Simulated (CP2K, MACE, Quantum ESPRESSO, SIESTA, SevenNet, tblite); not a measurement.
# Binding in WSe2 on Bi(0001) (45 atoms), from plane waves to learned potentials

Aim: the interaction energy between the parts of WSe2 on Bi(0001) (45 atoms) at a plane-wave level, and what other programs and methods make of it.

Results are calculated, not measured.

**1. The cell**

The cell holds 45 atoms (24 Bi, 7 W and 14 Se), with edges of 8.78, 8.78 and 31.39 Å. Recipe: 1 layer(s) of WSe2 at its own lattice constant on a slab of Bi(0001) strained in the plane by up to 4.1 % to a common cell of 67 Å^2; gaps of 3.25 Å as starting values, 15 Å of vacuum, lowest layers held; not relaxed, displaced by a Gaussian of 0.01 Å. Lattice constants are starting values near those of PBE. Regions: Bi(0001), 24 atoms; WSe2, 21 atoms.

**2. The reference input**

Quantum ESPRESSO 7.5: Kohn-Sham DFT, PBE+D3(BJ), SSSP efficiency 1.3.0 pseudopotentials, plane waves. Its input, pw.in, for the unchanged cell:

```
&control
  calculation = 'scf'
  pseudo_dir = './pseudo'
  outdir = './tmp'
  disk_io = 'none'
  tprnfor = .true.
/
&system
  ibrav = 0
  nat = 45
  ntyp = 3
  ecutwfc = 45
  ecutrho = 360
  nosym = .true.
  occupations = 'smearing'
  smearing = 'fd'
  degauss = 0.003675
  vdw_corr = 'dft-d3'
  dftd3_version = 4
  dftd3_threebody = .false.
/
&electrons
  conv_thr = 2.3e-07
  electron_maxstep = 100
  mixing_beta = 0.2
  mixing_mode = 'local-TF'
  diagonalization = 'david'
/
ATOMIC_SPECIES
Bi 208.980 Bi.upf
W 183.840 W.upf
Se 78.971 Se.upf
CELL_PARAMETERS angstrom
8.78389 -0.00000 0.00000
4.39195 7.60708 0.00000
0.00000 0.00000 31.38627
ATOMIC_POSITIONS crystal
Bi 0.16892 0.16586 0.23879
Bi 0.33154 0.33447 0.29057
Bi 0.50249 0.99900 0.36863
Bi 0.16542 0.16859 0.42022
[... 39 atom lines left out ...]
Se 0.95348 0.80929 0.76085
Se 0.95062 0.81025 0.65424
K_POINTS gamma
```

```console
$ OMP_NUM_THREADS=1 mpirun -np 4 pw.x -in pw.in > output.txt
```

Run time: 22 min. Hardware: 4 MPI ranks of Arm Neoverse V2, shared host; peak memory 6.2 GiB.

It converged with an r.m.s. force component of 0.19 eV/Å.

**3. Programs and settings**

Every level solves the same cells as single points, and levels with atom-centred bases add cells with ghost atoms. CPU time is summed over a level's finished runs, on a host shared with the other runs, so it is rough; the force column is the median over cells of the r.m.s. difference of force components from the reference.

| level | basis or training data | k-points | runs finished | CPU time | peak memory (GiB) | force difference (meV/Å) |
| --- | --- | --- | --- | --- | --- | --- |
| QE, PBE+D3(BJ) | plane waves, SSSP efficiency, 45/360 Ry | Γ | 7 of 7 | 6.8 h | 6.2 | reference |
| CP2K double zeta, PBE+D3(BJ) | DZVP-UZH, GTH-PBE potentials, 600 Ry | Γ | 9 of 9 | - | - | 38 |
| CP2K double zeta, BLYP+D3(BJ) | DZVP-MOLOPT-SR, GTH-BLYP potentials, 600 Ry | Γ | 9 of 9 | - | - | 152 |
| tblite GFN1-xTB | tight binding with its own dispersion term | Γ | 7 of 7 | - | - | 191 |
| MACE MPA-0 medium | trained on PBE(+U) plane-wave data | - | 7 of 7 | - | - | 204 |
| SevenNet l3i5 | trained on PBE(+U) plane-wave data | - | 7 of 7 | - | - | 193 |

The reference's own r.m.s. force component runs from 144 to 203 meV/Å over these cells.

**4. Interaction energy**

Whole cell less its two parts, each frozen at its place in the whole and solved in the same cell at the same level, so that each level's energy zero cancels. The face is 66.82 Å²; the nearest atoms of the two parts stand 3.38 Å apart. Counterpoise: each part solved again with the other's basis functions left in place, without its atoms.

```
                        level  interaction (eV)  per area (meV/Å²)  with counterpoise (meV/Å²)  pairwise dispersion term (meV/Å²)  the rest (meV/Å²)  net force on the upper part, outwards (eV/Å)
               QE, PBE+D3(BJ)            -1.951              -29.2                           -                              -29.2                0.0                                         -0.72
 CP2K double zeta, PBE+D3(BJ)            -1.898              -28.4                       -27.4                              -28.8                0.4                                         -0.60
CP2K double zeta, BLYP+D3(BJ)            -3.282              -49.1                       -47.0                              -60.3               11.2                                         -1.09
              tblite GFN1-xTB            -2.442              -36.5                           -                                  -                  -                                         -0.82
            MACE MPA-0 medium             0.525                7.9                           -                                  -                  -                                          1.24
                SevenNet l3i5             0.351                5.2                           -                                  -                  -                                          0.98
```

The rest is the uncorrected interaction less the dispersion term. Worked for the reference: -83981.1254 eV for the whole, less -60497.6665 and -23481.5084 eV for the parts, leaves -1.9505 eV; over 66.82 Å² that is -29.2 meV/Å², or -0.47 J/m².

**5. Moving the upper part**

The upper part is moved rigidly along the normal; energies are in meV/Å², less that of the unmoved cell at the same level, with no counterpoise.

```
                        level  -0.3 Å  +0.4 Å  +1.2 Å   +3 Å
               QE, PBE+D3(BJ)   -1.86    4.98   14.05  23.63
 CP2K double zeta, PBE+D3(BJ)   -0.84    4.36   13.31  23.20
CP2K double zeta, BLYP+D3(BJ)   -2.77    7.98   24.54  41.70
              tblite GFN1-xTB   -2.12    5.22   13.80  24.43
            MACE MPA-0 medium    7.60   -5.17   -8.36  -7.85
                SevenNet l3i5    6.70   -4.01   -5.37  -5.25
```

**6. Findings**

With plane waves (PBE+D3(BJ)) the parts bind by 29.2 meV/Å² at this geometry: the dispersion term gives -29.2 and the rest 0.0 meV/Å². The reference's net force on the upper part is 0.72 eV/Å towards the lower one, so its minimum lies at another spacing. CP2K double zeta, PBE+D3(BJ) gives -28.4 meV/Å²; counterpoise takes 1.0 off the binding and leaves -27.4, farther from the reference.

CP2K double zeta, PBE+D3(BJ) shares the reference's dispersion term within 1 meV/Å², so agreement with it tests only the rest. The net force on the upper part has the other sign in MACE MPA-0 medium and SevenNet l3i5. Other functionals: CP2K double zeta, BLYP+D3(BJ) -49.1 (-47.0 with counterpoise) meV/Å². The learned potentials give 7.9 (MACE MPA-0 medium) and 5.2 (SevenNet l3i5) meV/Å². They carry no dispersion term, so the fair yardstick is the reference without it, 0.0 meV/Å². tblite GFN1-xTB gives -36.5 meV/Å², 1.3 times the reference. Among the positions run, the reference is lowest at -0.3 Å, an end of the range; MACE MPA-0 medium at +1.2 Å and SevenNet l3i5 at +1.2 Å.

**Limits.** The parts are frozen, so their deformation isn't counted. Without counterpoise, atom-centred bases tend to overbind, since each part borrows the other's functions; counterpoise can overcorrect a small basis. The parts also feel their periodic images across the vacuum, and no dipole correction is made. No level relaxed the geometry, so these aren't equilibrium binding energies. The reference samples only Γ, in a cell whose shortest periodic width is 8 Å. Spin–orbit coupling is left out, which matters for the levels of the heavy elements. The reference isn't exact: its cutoffs and mesh weren't converged further here. The learned potentials mimic data converged in k, so the sampling error of the reference's coarse mesh counts against them here, while programs on the same mesh share it. CP2K warns in some runs that its smearing reaches the highest orbitals computed, so too few empty orbitals were added. The reference has no spin polarisation, so local moments can't form. Where levels are smeared, the DFT runs use Fermi–Dirac occupations at 580 K (0.05 eV), and energies are free energies.

[Logs are printed without paths, hosts, clocks, repeated set-up lines and the standing remarks that a program may print on its own settings, such as how far it seeks lower states.]

[Hosts, paths, dates, database ids (printed as entryN), source tags and the programs' standing remarks are cut or masked in the printed files.]
